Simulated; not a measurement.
# Scatterers in a linear Zr chain, part 2 of 7

Aim: how strongly do single defects scatter electrons in this chain?

DFT PBE, plane waves, PAW; relaxation of a chain's period (the session's first sound run).

So far. Step 2 (Relaxation of atoms and period): The cell's length comes to 2.539 Å with an absolute moment of 0.55 μB a cell. That is -22 % against the start, more than a small adjustment.

## (3) The wire at its relaxed period

This step: DFT PBE, plane waves, PAW; channels and complex bands of a perfect chain.

At the relaxed period the Bloch states of the perfect chain are found at each energy: those that move forward count the open channels, and those that decay describe how a disturbance dies away inside the wire itself. An energy step of 0.035 eV is under the 0.039 eV that the program asks for its thermal average at 300 K.

Input file input.yaml:

```yaml
crystal:
  lattice:
    - [7.5, 0.0, 0.0]
    - [0.0, 7.5, 0.0]
    - [0.0, 0.0, 2.5385322147]
  atoms:
    - { symbol: Zr, position: [0.5, 0.5, 0.0], spin: 0.55 }
magnetization:
  spin_polarized: true
kpoints:
  mp_grid: { grid: [1, 1, 32] }
scf:
  occupations: { method: fermi_dirac, width: 0.05 }
hamiltonian:
  xc: pbe
output:
  transmission:
    e_range: [-2, 2]
    de: 0.035
    kmesh: [1, 1]
    reduced_basis: true
    leads: [[0, 0]]
```

On the command line:

```console
> dft run input.yaml --threads 4 --pin off --max-ram 8192MiB --backend cpu --events-out ev --progress --plain --runs-dir out
```

Numbers of over 12 decimals in the logs are rounded to 6 here.

The program printed:

```text
[...]
Crystal: 1 atoms, lattice volume = 142.792 Å³
Basis set: ecut = 420 eV, 2809 PW (Γ)
Bands: 11, of which v1, the nominal top of the filled ones, is band 6 counted from 1 (5 counted from 0)
Symmetry: 16 space group operations
[...]
k-points: 17 of 32
[...]
Starting moments: Σ|m| = 0.55 μB on 1 of 1 site
[...]
SCF iter   1: F=—  HF=-4179.863801 eV  |F-HF|=—  |Δ(HF+E_count)|=         —  Δρ=1.74e-2 (↑1.47e-2 ↓1.74e-2)  dr2=2.83e0  dr2_m=9.41e-3  M=0.351 μB ∫|m|=0.351 μB  β_m=0.30  ethr=3.10e-3  ⟨swp⟩=6.1  Hψ=2374  notcnv=0
[...]
SCF iter  12: F=-4180.185729 eV  HF=-4180.185729 eV  |F-HF|=1.46e-11  |Δ(HF+E_count)|=   1.90e-9  Δρ=1.41e-7 (↑1.41e-7 ↓7.56e-8)  dr2=4.84e-11  dr2_m=7.98e-12  M=0.505 μB ∫|m|=0.505 μB  ethr=4.92e-12  ⟨swp⟩=3.2  Hψ=1457  notcnv=0
SCF 1 converged in 12 iterations: F = -4180.185729 eV  dr2 = 4.84e-11
[...]
the search or the solves at the SCF's close seem to have found levels that the self-consistency loop had missed (the run counts 2). By its estimate they hold under 1e-12 electrons; where the run keeps them, the occupations were computed again with them
transmission: 8 of 48 steps passed
transmission: 12 of 48 steps passed
[...]
transmission: 48 of 48 steps passed
SCF converged after 12 iterations
Magnetization: 0.5052 μB (6.2526 up, 5.7474 down)
Absolute magnetization: 0.5054 μB (∫|ρ↑−ρ↓|, with the PAW one-centre terms)
[...]
Per-site moments (μB) at R_I (Å): [(0.212986, 1.047145)]
Free energy (F): -4180.185729 eV
[...]
Internal energy: -4180.161891 eV  (E = F + TS)
E sigma→0 (E₀):  -4180.173810 eV
Entropy (-TS):   -0.023839 eV (-23.839 meV/atom)
Fermi energy:    -0.598629 eV
[...]
--- Band table (eV; the first three rows and the last of 34) ---
  k-point 0 ↑: bands = [... 2 lower, -28.2380, -25.9692, -3.1444, -1.9377, -0.8826, -0.6686, 0.8693, 0.8693, ... 1 higher]
  k-point 1 ↑: bands = [... 2 lower, -28.2341, -26.0048, -3.0784, -1.9047, -0.8670, -0.6534, 0.8621, 0.8621, ... 1 higher]
  k-point 2 ↑: bands = [... 2 lower, -28.2222, -26.1094, -2.8886, -1.8001, -0.8204, -0.6083, 0.8353, 0.8353, ... 1 higher]
  k-point 16 ↓: bands = [... 2 lower, -27.5345, -27.5345, -2.1582, -2.1582, 1.7245, 1.7861, 2.3323, 3.8399, ... 1 higher]
--- Transmission ---
  basis      : 497 plane waves across, 4 finite elements along
  points     : 1, standing for a mesh of 1 x 1
  filling    : by the input's occupations and mesh, since the crystals that have channels conduct as metals do. If one of these is a semiconductor, that mesh has misplaced its level
  energies   : 115 from -2.000000 to 1.990000 eV about the Fermi level, 0.035000 eV apart; the leads are filled to 0.000000 eV, and channels, transmission and decay are at -0.005000 eV
  crystal 0  : Zr1, at the sites [0, 0], period 2.5385 Å: whole cells are its period
    offset         : up to 0.0000 Å between an atom of the period and one for which it stands
    filled         : 2.6 meV under the level at which it is neutral
    channels       : 6.000000e0 up, 4.000000e0 down
    conductance    : 6.8455e14 S/m² at 300 K; may be off by some 0.0 % by where its bands' edges are placed, 0.1 % from the distance to neutral
```

Wall time 17 s (4 threads of Intel Xeon Platinum 8488C (Sapphire Rapids), shared host); peak memory 0.65 GiB.

In the SCF lines HF is the Harris–Foulkes energy and dr2 the Hartree energy of the density residual, in eV; the loop may stop once dr2 is under the threshold and the program's other checks hold. Hψ counts applications of the Hamiltonian.

Numbers from this step:

```yaml
energy_at_zero_smearing: -4180.1738 eV
total_moment: 0.5052 μB
absolute_moment: 0.5054 μB
channels_at_the_energy_nearest_the_fermi_level_spin_up: 6
channels_at_the_energy_nearest_the_fermi_level_spin_down: 4
conductance_of_the_lead_as_this_run_defines_it: 4.970 G₀
band_gap: 0 eV
```

Table of open channels of the lead by energy, zero at the Fermi level:

```
energy (eV)  spin up  spin down
     -2.000        1          1
     -1.790        1          1
     -1.615        3          1
     -1.405        3          3
     -1.195        4          3
     -0.985        4          4
     -0.810        4          4
     -0.600        4          4
     -0.390        4          4
     -0.215        5          4
     -0.005        6          4
      0.205        6          6
      0.415        6          6
      0.590        6          6
      0.800        6          6
      1.010        6          6
      1.185        6          6
      1.395        6          6
      1.605        4          6
      1.815        4          4
```

Spin up; the slowest values at each energy, most degenerate partners merged, listed up to 1.5 1/Å. Table of Im kz of the slowest decaying states by energy, zero at the Fermi level:

```
energy (eV)  decay 1 (Å⁻¹)  decay 2 (Å⁻¹)  decay 3 (Å⁻¹)  decay 4 (Å⁻¹)
    -2.0000          0.215          0.382          0.773          0.828
    -1.7550         0.0479          0.295          0.719          0.777
    -1.5100          0.182          0.660          0.722           1.04
    -1.2650          0.594          0.662           1.00           1.13
    -0.9850          0.506          0.583          0.965           1.10
    -0.7400          0.411          0.503          0.929           1.07
    -0.4950          0.282          0.404          0.890           1.03
    -0.2500          0.265          0.850           1.00           1.17
    -0.0050          0.807          0.968           1.14           1.28
     0.2400          0.760          0.933           1.10           1.26
     0.4850          0.709          0.897           1.07           1.23
     0.7650          0.643          0.854           1.03           1.20
     1.0100          0.574          0.814          1.000           1.17
     1.2550          0.483          0.773          0.964           1.15
     1.5000          0.232          0.728          0.926           1.12
     1.7450          0.307          0.681          0.887           1.09
```

Spin down; the slowest values at each energy, most degenerate partners merged, listed up to 1.5 1/Å. The Im kz of the slowest decaying states by energy, zero at the Fermi level:

```
energy (eV)  decay 1 (Å⁻¹)  decay 2 (Å⁻¹)  decay 3 (Å⁻¹)  decay 4 (Å⁻¹)
    -2.0000          0.279          0.474          0.855          0.876
    -1.7550          0.187          0.403          0.808          0.830
    -1.5100          0.320          0.758          0.780           1.07
    -1.2650          0.216          0.704          0.726           1.03
    -0.9850          0.635          0.657          0.996           1.11
    -0.7400          0.567          0.589          0.961           1.08
    -0.4950          0.487          0.510          0.925           1.05
    -0.2500          0.388          0.414          0.886           1.02
    -0.0050          0.250          0.284          0.846          0.987
     0.2400          0.803          0.953           1.13           1.27
     0.4850          0.756          0.917           1.10           1.25
     0.7650          0.698          0.875           1.06           1.22
     1.0100          0.639          0.837           1.03           1.19
     1.2550          0.570          0.796          0.993           1.16
     1.5000          0.480          0.753          0.956           1.14
     1.7450          0.235          0.708          0.918           1.11
```

By hand: the program gives 6.8455 × 10^14 S/m² over the cell's cross-section of 56.25 Å² = 5.625 × 10^-19 m², so one cell conducts 3.851 × 10^-4 S. Divided by G0 = 2e²/h = 7.748 × 10^-5 S this is 4.97 G0, a resistance of 2.60 kΩ.

At the computed energy nearest the Fermi level there are 6 spin-up and 4 spin-down channels, and the thermal average gives 4.97 G₀.

## (4) Relaxation of the scattering region, 12 atoms

This step: DFT PBE, plane waves, PAW; relaxation of a junction in a chain, ends held.

System of this step: linear Zr chain, one Zr replaced by In. The cell holds 12 atoms: 11 Zr and 1 In. Cell: a = 7.500 Å, b = 7.500 Å, c = 29.868 Å, α = 90.0°, β = 90.0°, γ = 90.0°. Regions: held atoms, 7 atoms (7 Zr); free atoms, 5 atoms (4 Zr and 1 In). Vacuum lies along a and b. The structure's axis is c.

5 atoms at the defect are free to relax, while 7 stay where the perfect chain has them, so that the ends still repeat as a lead.

Input file input.yaml:

```yaml
crystal:
  lattice:
    - [7.5, 0.0, 0.0]
    - [0.0, 7.5, 0.0]
    - [0.0, 0.0, 29.8683865768]
  atoms:
    - { symbol: Zr, position: [0.5, 0.5, 0.0], spin: 0.55 }
    - { symbol: Zr, position: [0.5, 0.5, 0.084990604], spin: 0.55 }
    - { symbol: Zr, position: [0.5, 0.5, 0.169981208], spin: 0.55 }
    - { symbol: Zr, position: [0.5, 0.5, 0.254971812], spin: 0.55 }
    - { symbol: Zr, position: [0.5, 0.5, 0.339962416], spin: 0.55 }
    - { symbol: Zr, position: [0.5, 0.5, 0.42495302], spin: 0.55 }
    - { symbol: In, position: [0.5, 0.5, 0.5] }
    - { symbol: Zr, position: [0.5, 0.5, 0.57504698], spin: 0.55 }
    - { symbol: Zr, position: [0.5, 0.5, 0.660037584], spin: 0.55 }
    - { symbol: Zr, position: [0.5, 0.5, 0.745028188], spin: 0.55 }
    - { symbol: Zr, position: [0.5, 0.5, 0.830018792], spin: 0.55 }
    - { symbol: Zr, position: [0.5, 0.5, 0.915009396], spin: 0.55 }
magnetization:
  spin_polarized: true
kpoints:
  mp_grid: { grid: [1, 1, 3] }
scf:
  occupations: { method: fermi_dirac, width: 0.05 }
hamiltonian:
  xc: pbe
relax:
  constraints: [{ sites: [0, 1, 2, 3, 9, 10, 11] }]
  f_tol: 0.03
  max_steps: 40
```

The program printed:

```text
[...]
Crystal: 12 atoms, lattice volume = 1680.097 Å³
Basis set: ecut = 420 eV, 32867 PW (Γ), exchange–correlation on 108×108×400 points (8 copies of the dense FFT grid, shifted against one another)
Bands: 91, of which v1, the nominal top of the filled ones, is band 73 counted from 1 (72 counted from 0)
Symmetry: 16 space group operations
[...]
k-points: 2 of 3
[...]
Starting moments: Σ|m| = 6.05 μB on 11 of 12 sites
[...]
SCF iter   1: F=—  HF=-51569.787503 eV  |F-HF|=—  |Δ(HF+E_count)|=         —  Δρ=1.68e-2 (↑1.44e-2 ↓1.68e-2)  dr2=3.33e1  dr2_m=6.22e-2  M=4.793 μB ∫|m|=4.808 μB  β_m=0.30  ethr=3.10e-3  ⟨swp⟩=6.8  Hψ=1229  notcnv=0
[...]
SCF iter  13: F=-51574.584831 eV  HF=-51574.584832 eV  |F-HF|=1.23e-6  |Δ(HF+E_count)|=   2.83e-6  Δρ=3.92e-6 (↑3.72e-6 ↓3.92e-6)  dr2=1.77e-6  dr2_m=1.10e-7  M=5.623 μB ∫|m|=5.625 μB  ethr=1.65e-9  ⟨swp⟩=4.5  Hψ=992  notcnv=0
SCF 1 converged in 13 iterations: F = -51574.584831 eV  dr2 = 1.77e-6
[...]
relax step   1: F+E_penalty+E_count = -51574.58483069 eV  Δ(F+E_penalty+E_count) = +0.000e0 eV  max|allowed force component| = 9.411e0 eV/Å  Δτ_max = 0.0000 Å  (13 SCF iters, dr2 threshold 2.25e-5 eV, accepted)
[...]
Starting moments: Σ|m| = 6.05 μB on 11 of 12 sites; this step starts from the density that it was given
[...]
SCF iter  11: F=-51577.160450 eV  HF=-51577.160455 eV  |F-HF|=4.57e-6  |Δ(HF+E_count)|=   1.66e-5  Δρ=6.98e-6 (↑6.98e-6 ↓5.83e-6)  dr2=6.42e-6  dr2_m=3.16e-7  M=5.996 μB ∫|m|=6.000 μB  ethr=2.07e-8  ⟨swp⟩=2.0  Hψ=1192  notcnv=0
SCF 2 converged in 11 iterations: F = -51577.160450 eV  dr2 = 6.42e-6
relax step   2: F+E_penalty+E_count = -51577.16044996 eV  Δ(F+E_penalty+E_count) = -2.576e0 eV  max|allowed force component| = 4.110e0 eV/Å  Δτ_max = 0.1950 Å  (11 SCF iters, dr2 threshold 1.00e-4 eV, accepted)
[...]
SCF iter   9: F=-51577.603887 eV  HF=-51577.603900 eV  |F-HF|=1.31e-5  |Δ(HF+E_count)|=   1.56e-5  Δρ=1.07e-5 (↑1.07e-5 ↓9.96e-6)  dr2=1.66e-5  dr2_m=8.66e-7  M=6.671 μB ∫|m|=6.713 μB  ethr=4.07e-8  ⟨swp⟩=3.0  Hψ=1024  notcnv=0
SCF 3 converged in 9 iterations: F = -51577.603887 eV  dr2 = 1.66e-5
relax step   3: F+E_penalty+E_count = -51577.60388729 eV  Δ(F+E_penalty+E_count) = -4.434e-1 eV  max|allowed force component| = 3.080e0 eV/Å  Δτ_max = 0.1986 Å  (9 SCF iters, dr2 threshold 1.00e-4 eV, accepted)
[...]
relax step   4: F+E_penalty+E_count = -51577.91454755 eV  Δ(F+E_penalty+E_count) = -3.107e-1 eV  max|allowed force component| = 4.895e-1 eV/Å  Δτ_max = 0.1682 Å  (9 SCF iters, dr2 threshold 1.00e-4 eV, accepted)
[...]
relax step   5: F+E_penalty+E_count = -51577.93079741 eV  Δ(F+E_penalty+E_count) = -1.625e-2 eV  max|allowed force component| = 1.337e-1 eV/Å  Δτ_max = 0.0313 Å  (9 SCF iters, dr2 threshold 1.50e-5 eV, accepted)
[...]
relax step   6: F+E_penalty+E_count = -51577.93175896 eV  Δ(F+E_penalty+E_count) = -9.615e-4 eV  max|allowed force component| = 2.221e-3 eV/Å  Δτ_max = 0.0077 Å  (9 SCF iters, dr2 threshold 1.12e-6 eV, accepted)
[...]
SCF iter   5: F=-51577.931760 eV  HF=-51577.931760 eV  |F-HF|=2.62e-10  |Δ(HF+E_count)|=   1.14e-8  Δρ=2.47e-7 (↑2.47e-7 ↓1.59e-7)  dr2=2.57e-9  dr2_m=4.25e-10  M=7.230 μB ∫|m|=7.244 μB  ethr=9.43e-12  ⟨swp⟩=2.5  Hψ=1011  notcnv=0
SCF 7 converged in 5 iterations: F = -51577.931760 eV  dr2 = 2.57e-9
relax step   7: F+E_penalty+E_count = -51577.93175952 eV  Δ(F+E_penalty+E_count) = -5.612e-7 eV  max|allowed force component| = 1.737e-3 eV/Å  Δτ_max = 0.0000 Å  (5 SCF iters, accepted)
an SCF from ferrimagnetic starting moments (0.55, 0.55, 0.55, -0.55, -0.55, -0.55, 0.00, 0.55, 0.55, 0.55, 0.55, 0.55 Bohr magnetons, atom by atom) was not made, so that it is not known whether that order lies lower: the deck asks for what bars it, or types moments that do (magnetization.spin_polarized, in the input reference, names some of the keys), or the run goes by scf.lower_state_search: light, the default, which as a rule tries one only behind a close that has lost an order of both signs, or on which an open d or half-filled 4f shell of a PAW file has lost a moment that was set nearer to Hund's than to what is left; [rest of the remark cut]
SCF converged after 5 iterations
Magnetization: 7.2297 μB (76.1149 up, 68.8851 down)
Absolute magnetization: 7.2467 μB (∫|ρ↑−ρ↓|, with the PAW one-centre terms)
[...]
Per-site moments (μB) at R_I (Å): [(0.201825, 1.047145), (0.269707, 1.047145), (0.139107, 1.047145), (0.366621, 1.008916), (0.225668, 0.916368), (0.184739, 0.916368), (0.042974, 1.093636), (0.184739, 0.916368), (0.225668, 0.916368), (0.366621, 1.008916), (0.139107, 1.047145), (0.269707, 1.047145)]
Free energy (F): -51577.931760 eV
[...]
Internal energy: -51577.700111 eV  (E = F + TS)
E sigma→0 (E₀):  -51577.815935 eV
Entropy (-TS):   -0.231649 eV (-19.304 meV/atom)
Fermi energy:    -0.580412 eV
[...]
--- Forces (eV/Å), atoms counted from 1 ---
  atom   1  Zr     0.00000000     0.00000000     0.00000000
  atom   2  Zr    -0.00000000     0.00000000    -0.18867180
  atom   3  Zr     0.00000000     0.00000000     0.51226453
  atom   4  Zr     0.00000000     0.00000000    -2.15346555
  atom   5  Zr     0.00000000     0.00000000     0.00173712
  atom   6  Zr     0.00000000     0.00000000    -0.00049401
  atom   7  In     0.00000000     0.00000000     0.00000000
  atom   8  Zr     0.00000000     0.00000000     0.00049401
  atom   9  Zr     0.00000000     0.00000000    -0.00173712
  atom  10  Zr     0.00000000     0.00000000     2.15346555
  atom  11  Zr     0.00000000     0.00000000    -0.51226453
  atom  12  Zr     0.00000000     0.00000000     0.18867180
  max |Σ_I F_I| component: 5.55e-17 eV/Å
--- Relaxed structure (7 steps of the walk, 7 accepted, 0 SCFs on fresh bases) ---
  F+E_penalty+E_count = -51577.93175952 eV   max|allowed force component| = 1.737e-3 eV/Å
  atoms:
    - { symbol: Zr, position: [0.5, 0.5, 0.0] }
    - { symbol: Zr, position: [0.5, 0.5, 0.084990604] }
    - { symbol: Zr, position: [0.5, 0.5, 0.169981208] }
    - { symbol: Zr, position: [0.5, 0.5, 0.254971812] }
    - { symbol: Zr, position: [0.5, 0.5, 0.336860] }
    - { symbol: Zr, position: [0.5, 0.5, 0.411236] }
    - { symbol: In, position: [0.5, 0.5, 0.5] }
    - { symbol: Zr, position: [0.5, 0.5, 0.588764] }
    - { symbol: Zr, position: [0.5, 0.5, 0.663140] }
    - { symbol: Zr, position: [0.5, 0.5, 0.745028188] }
    - { symbol: Zr, position: [0.5, 0.5, 0.830018792] }
    - { symbol: Zr, position: [0.5, 0.5, 0.915009396] }
```

The job ended after 72 s (4 threads; peak memory 3.2 GiB).

Relaxation path:

```
step  energy less that of the first step (eV)  largest force component (eV/Å)
   1                                   0.0000                          9.4114
   2                                  -2.5756                          4.1099
   3                                  -3.0191                          3.0799
   4                                  -3.3297                          0.4895
   5                                  -3.3460                          0.1337
   6                                  -3.3469                          0.0022
   7                                  -3.3469                          0.0017
```

Forces are held to the 16 operations that the run works with; a distortion that breaks them can't arise in this run.

The atoms that moved most (Å):

```
atom     dx     dy      dz  length
 Zr8  0.000  0.000   0.410   0.410
 Zr6  0.000  0.000  -0.410   0.410
 Zr9  0.000  0.000   0.093   0.093
 Zr5  0.000  0.000  -0.093   0.093
```

Numbers from this step:

| Property | Result |
| --- | --- |
| energy at zero smearing | -51577.8159 eV |
| total moment | 7.230 μB |
| absolute moment | 7.247 μB |

Site moment by atom:

```
atom  site moment (μB)
 Zr1             0.202
 Zr2             0.270
 Zr3             0.139
 Zr4             0.367
 Zr5             0.226
 Zr6             0.185
 In7             0.043
 Zr8             0.185
 Zr9             0.226
Zr10             0.367
Zr11             0.139
Zr12             0.270
```

The largest force component on a free atom ends at 0.002 eV/Å, under the limit of 0.03. In ends nearest to Zr at 2.65 Å and Zr at 2.65 Å.

[end of part 2 of 7]

[Logs are printed without paths, hosts, clocks, repeated set-up lines and the standing remarks that a program may print on its own settings, such as how far it seeks lower states.]

[Hosts, paths, dates, database ids (printed as entryN), source tags and the programs' standing remarks are cut or masked in the printed files.]
